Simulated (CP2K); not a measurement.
# NEXAFS of dimethyl carbonate from linear-response TDDFT, part 2 of 2

Where do the core excitations of dimethyl carbonate lie (O K edge), and which settings decide that?

CP2K 2026.2; core excitations of dimethyl carbonate by linear-response TDDFT with core-valence separation.

So far. Step 2 (Relaxing the start structure): The optimisation converged. Bond lengths (Å): C1–O2 1.448, O2–C3 1.350, C3–O4 1.218, C3–O5 1.357, O5–C6 1.449, C–H 1.094 to 1.097.

### 4. GW2X correction, O K edge

Level of this step: core excitations by linear-response TDDFT with core-valence separation, all-electron GAPW, PBEh(45%), GW2X correction of the core level (CP2K).

Changed: GW2X switched on. The orbitals of the earlier run with this functional and basis are copied in, so most of the SCF is skipped.

File run.inp:

```
&GLOBAL
  PROJECT mol
  RUN_TYPE ENERGY
  PRINT_LEVEL LOW
  PREFERRED_DIAG_LIBRARY SCALAPACK
&END GLOBAL
&FORCE_EVAL
  &DFT
    BASIS_SET_FILE_NAME EMSL_BASIS_SETS
    POTENTIAL_FILE_NAME POTENTIAL
    AUTO_BASIS RI_XAS MEDIUM
    CHARGE 0
    &MGRID
      CUTOFF 300
      REL_CUTOFF 50
      NGRIDS 5
    &END MGRID
    &QS
      METHOD GAPW
    &END QS
    &POISSON
      PERIODIC NONE
      PSOLVER WAVELET
    &END POISSON
    &SCF
      SCF_GUESS RESTART
      EPS_SCF 1.0E-07
      MAX_SCF 60
    &END SCF
    &XC
      &XC_FUNCTIONAL
        &HYB_GGA_XC_PBEH
          _BETA 0.45
        &END HYB_GGA_XC_PBEH
      &END XC_FUNCTIONAL
      &HF
        FRACTION 0.45
        &MEMORY
          MAX_MEMORY 6000
        &END MEMORY
      &END HF
    &END XC
    &XAS_TDP
      &DONOR_STATES
        DEFINE_EXCITED BY_INDEX
        ATOM_LIST 2 4
        STATE_TYPES 1s 1s
        N_SEARCH 6
        LOCALIZE
      &END DONOR_STATES
      TAMM_DANCOFF T
      N_EXCITED 30
      GRID O 150 200
      &KERNEL
        RI_REGION 3
        &XC_FUNCTIONAL
          &HYB_GGA_XC_PBEH
            _BETA 0.45
          &END HYB_GGA_XC_PBEH
        &END XC_FUNCTIONAL
        &EXACT_EXCHANGE
          FRACTION 0.45
        &END EXACT_EXCHANGE
      &END KERNEL
      &GW2X
      &END GW2X
    &END XAS_TDP
    &LOCALIZE
    &END LOCALIZE
  &END DFT
  &SUBSYS
    &CELL
      ABC 15 15 15
      PERIODIC NONE
    &END CELL
    &TOPOLOGY
      &CENTER_COORDINATES
      &END CENTER_COORDINATES
    &END TOPOLOGY
    &COORD
      C     2.343505    0.078881    0.101463
      O     1.116453   -0.584598    0.491530
      C    -0.000189    0.000082    0.008172
      O    -0.031425    1.017094   -0.661367
      O    -1.064633   -0.744178    0.400465
      C    -2.339494   -0.203049   -0.023970
      H     2.366630    1.104290    0.490181
      H     3.143359   -0.522968    0.541838
      H     2.431752    0.103639   -0.991776
      H    -3.088344   -0.888961    0.382340
      H    -2.397900   -0.167663   -1.118771
      H    -2.479714    0.807432    0.379895
    &END COORD
    &KIND C
      BASIS_SET aug-cc-pVDZ
      POTENTIAL ALL
    &END KIND
    &KIND O
      BASIS_SET aug-cc-pVDZ
      POTENTIAL ALL
    &END KIND
    &KIND H
      BASIS_SET aug-cc-pVDZ
      POTENTIAL ALL
    &END KIND
  &END SUBSYS
&END FORCE_EVAL
```

On the command line:

```sh
$ OMP_NUM_THREADS=4 cp2k.psmp -i run.inp -o run.out
```

Numbers of over 12 decimals in the logs are rounded to 6 here.

Log:

```text
 [... SCF ...]
 Total energy:                                              -343.290978
 [...]
  # Start of calculations for donor state of type 1s for atom   2 of kind O
    The following localized MO(s) have been associated with the donor state(s)
    based on the overlap with the components of a minimal STO basis:
                                             Spin   MO index     overlap(sum)
                                                1          2          0.99641
    The next best overlap for spin 1 is 0.00000 for MO with index    1
    Mulliken population analysis retricted to the associated MO(s) yields:
                                                  Spin  MO index     charge
                                                     1         2      0.997
    - GW2X correction for donor MO with spin  1 and MO index    2:
                             iteration                convergence (eV)
                                     1                       17.309079
                                     2                        4.232762
                                     3                        0.093894
                                     4                        0.000039
      Final GW2X shift for this donor MO (eV):   4.874711
    Calculations done:
    First singlet XAS excitation energy (eV):                536.610914
    Ionization potentials for XPS (GW2X):                    539.440070
  # Start of calculations for donor state of type 1s for atom   4 of kind O
    The following localized MO(s) have been associated with the donor state(s)
    based on the overlap with the components of a minimal STO basis:
                                             Spin   MO index     overlap(sum)
                                                1          3          0.99683
    The next best overlap for spin 1 is 0.00000 for MO with index    1
    Mulliken population analysis retricted to the associated MO(s) yields:
                                                  Spin  MO index     charge
                                                     1         3      0.997
    - GW2X correction for donor MO with spin  1 and MO index    3:
                             iteration                convergence (eV)
                                     1                       16.756986
                                     2                        4.651096
                                     3                        0.124225
                                     4                        0.000073
      Final GW2X shift for this donor MO (eV):   4.988493
    Calculations done:
    First singlet XAS excitation energy (eV):                533.390789
    Ionization potentials for XPS (GW2X):                    537.859156
  !===========================================================================!
  !     End of TDDFPT driven X-rays absorption spectroscopy calculations      !
  !===========================================================================!
 ENERGY| Total FORCE_EVAL ( QS ) energy [hartree]           -341.724273
```

Elapsed: 19 s, on 4 threads of Arm Neoverse V1, shared host; peak memory 2.6 GiB; 56 s of CPU time.

The closing ENERGY line (-341.724 Ha) differs from the SCF total energy (-343.291 Ha); it is printed after the GW2X step and isn't used here.

Against PBEh(45%) in aug-cc-pVDZ, the leading lines move by +4.87 eV (O2, to 536.61) and +4.99 eV (O4, to 533.39).

| atom | GW2X shift (eV) | core ionisation energy (eV) | leading line (eV) | term value (eV) |
| --- | --- | --- | --- | --- |
| O2 | 4.87 | 539.44 | 536.61 | 2.83 |
| O4 | 4.99 | 537.86 | 533.39 | 4.47 |

### 5. Another basis, O K edge

Changed: basis from aug-cc-pVDZ to pc-2.

File run.inp:

```
&GLOBAL
  PROJECT mol
  RUN_TYPE ENERGY
  PRINT_LEVEL LOW
  PREFERRED_DIAG_LIBRARY SCALAPACK
&END GLOBAL
&FORCE_EVAL
  &DFT
    BASIS_SET_FILE_NAME EMSL_BASIS_SETS
    POTENTIAL_FILE_NAME POTENTIAL
    AUTO_BASIS RI_XAS MEDIUM
    CHARGE 0
    &MGRID
      CUTOFF 300
      REL_CUTOFF 50
      NGRIDS 5
    &END MGRID
    &QS
      METHOD GAPW
    &END QS
    &POISSON
      PERIODIC NONE
      PSOLVER WAVELET
    &END POISSON
    &SCF
      SCF_GUESS ATOMIC
      EPS_SCF 1.0E-07
      MAX_SCF 60
    &END SCF
    &XC
      &XC_FUNCTIONAL
        &HYB_GGA_XC_PBEH
          _BETA 0.45
        &END HYB_GGA_XC_PBEH
      &END XC_FUNCTIONAL
      &HF
        FRACTION 0.45
        &MEMORY
          MAX_MEMORY 6000
        &END MEMORY
      &END HF
    &END XC
    &XAS_TDP
      &DONOR_STATES
        DEFINE_EXCITED BY_INDEX
        ATOM_LIST 2 4
        STATE_TYPES 1s 1s
        N_SEARCH 6
        LOCALIZE
      &END DONOR_STATES
      TAMM_DANCOFF T
      N_EXCITED 30
      GRID O 150 200
      &KERNEL
        RI_REGION 3
        &XC_FUNCTIONAL
          &HYB_GGA_XC_PBEH
            _BETA 0.45
          &END HYB_GGA_XC_PBEH
        &END XC_FUNCTIONAL
        &EXACT_EXCHANGE
          FRACTION 0.45
        &END EXACT_EXCHANGE
      &END KERNEL
    &END XAS_TDP
    &LOCALIZE
    &END LOCALIZE
  &END DFT
  &SUBSYS
    &CELL
      ABC 15 15 15
      PERIODIC NONE
    &END CELL
    &TOPOLOGY
      &CENTER_COORDINATES
      &END CENTER_COORDINATES
    &END TOPOLOGY
    &COORD
      C     2.343505    0.078881    0.101463
      O     1.116453   -0.584598    0.491530
      C    -0.000189    0.000082    0.008172
      O    -0.031425    1.017094   -0.661367
      O    -1.064633   -0.744178    0.400465
      C    -2.339494   -0.203049   -0.023970
      H     2.366630    1.104290    0.490181
      H     3.143359   -0.522968    0.541838
      H     2.431752    0.103639   -0.991776
      H    -3.088344   -0.888961    0.382340
      H    -2.397900   -0.167663   -1.118771
      H    -2.479714    0.807432    0.379895
    &END COORD
    &KIND C
      BASIS_SET pc-2
      POTENTIAL ALL
    &END KIND
    &KIND O
      BASIS_SET pc-2
      POTENTIAL ALL
    &END KIND
    &KIND H
      BASIS_SET pc-2
      POTENTIAL ALL
    &END KIND
  &END SUBSYS
&END FORCE_EVAL
```

Log:

```text
 [... SCF ...]
 Total energy:                                              -343.382079
 [...]
  # Start of calculations for donor state of type 1s for atom   2 of kind O
    The following localized MO(s) have been associated with the donor state(s)
    based on the overlap with the components of a minimal STO basis:
                                             Spin   MO index     overlap(sum)
                                                1          2          0.99912
[...]
Mulliken population analysis retricted to the associated MO(s) yields:
                                                  Spin  MO index     charge
                                                     1         3      1.000
    Calculations done:
    First singlet XAS excitation energy (eV):                527.816048
  !===========================================================================!
  !     End of TDDFPT driven X-rays absorption spectroscopy calculations      !
  !===========================================================================!
 ENERGY| Total FORCE_EVAL ( QS ) energy [hartree]           -343.382079
```

Run time: 68 s. Hardware: 4 threads; peak memory 3.7 GiB; 3.5 min of CPU time.

Against PBEh(45%) in aug-cc-pVDZ, the leading lines move by -0.55 eV (O2, to 531.19) and -0.58 eV (O4, to 527.82); the strength of O2's goes from 0.0170 to 0.0178. The next line of O2 over the strength cut lies 0.71 eV higher, against 0.63.

| atom | energy (eV) | states | strength, one atom |
| --- | --- | --- | --- |
| O2 (bonded to 2 C), 2 alike | 531.19 | 1 | 0.0178 |
|  | 531.90 | 1 | 0.0265 |
|  | 532.81 | 1 | 0.0098 |
|  | 533.88 | 1 | 0.0132 |
| O4 (bonded to C) | 527.82 | 1 | 0.0398 |
|  | 532.13 | 1 | 0.0029 |
|  | 533.32 | 1 | 0.0032 |
|  | 534.96 | 1 | 0.0263 |

### 6. The O K edge level by level

| level | exact exchange (%) | O2 (eV) | O4 (eV) |
| --- | --- | --- | --- |
| PBEh(45%) | 45 | 531.74 | 528.40 |
| PBEh(45%) + GW2X | 45 | 536.61 | 533.39 |

Leading lines.

### 7. Outcome

| Quantity | Value |
| --- | --- |
| O 1s ionisation energy, PBEh(45%) + GW2X | O2 539.44 and O4 537.86 eV |
| O K edge, leading lines, PBEh(45%) + GW2X | O2 536.61 eV and O4 533.39 eV |

**Reading.** At PBEh(45%) + GW2X the leading lines run from O4 (bonded to C) to O2 (bonded to 2 C) over 3.22 eV. Lines are vertical, at one geometry, with no vibrational structure. GW2X ionisation energies and lines can be off by 1 to 2 eV either way, and a good line position may hide errors that cancel. These values hold no scalar relativity, about 0.4 eV for O 1s. Rydberg lines, and the discretised continuum above threshold, depend on the basis and the box.

[Banner, clock and machine lines of the logs are left out without a mark of their own.]

[Logs are printed without paths, hosts, clocks, repeated set-up lines and the standing remarks that a program may print on its own settings, such as how far it seeks lower states.]

[Hosts, paths, dates, database ids (printed as entryN), source tags and the programs' standing remarks are cut or masked in the printed files.]
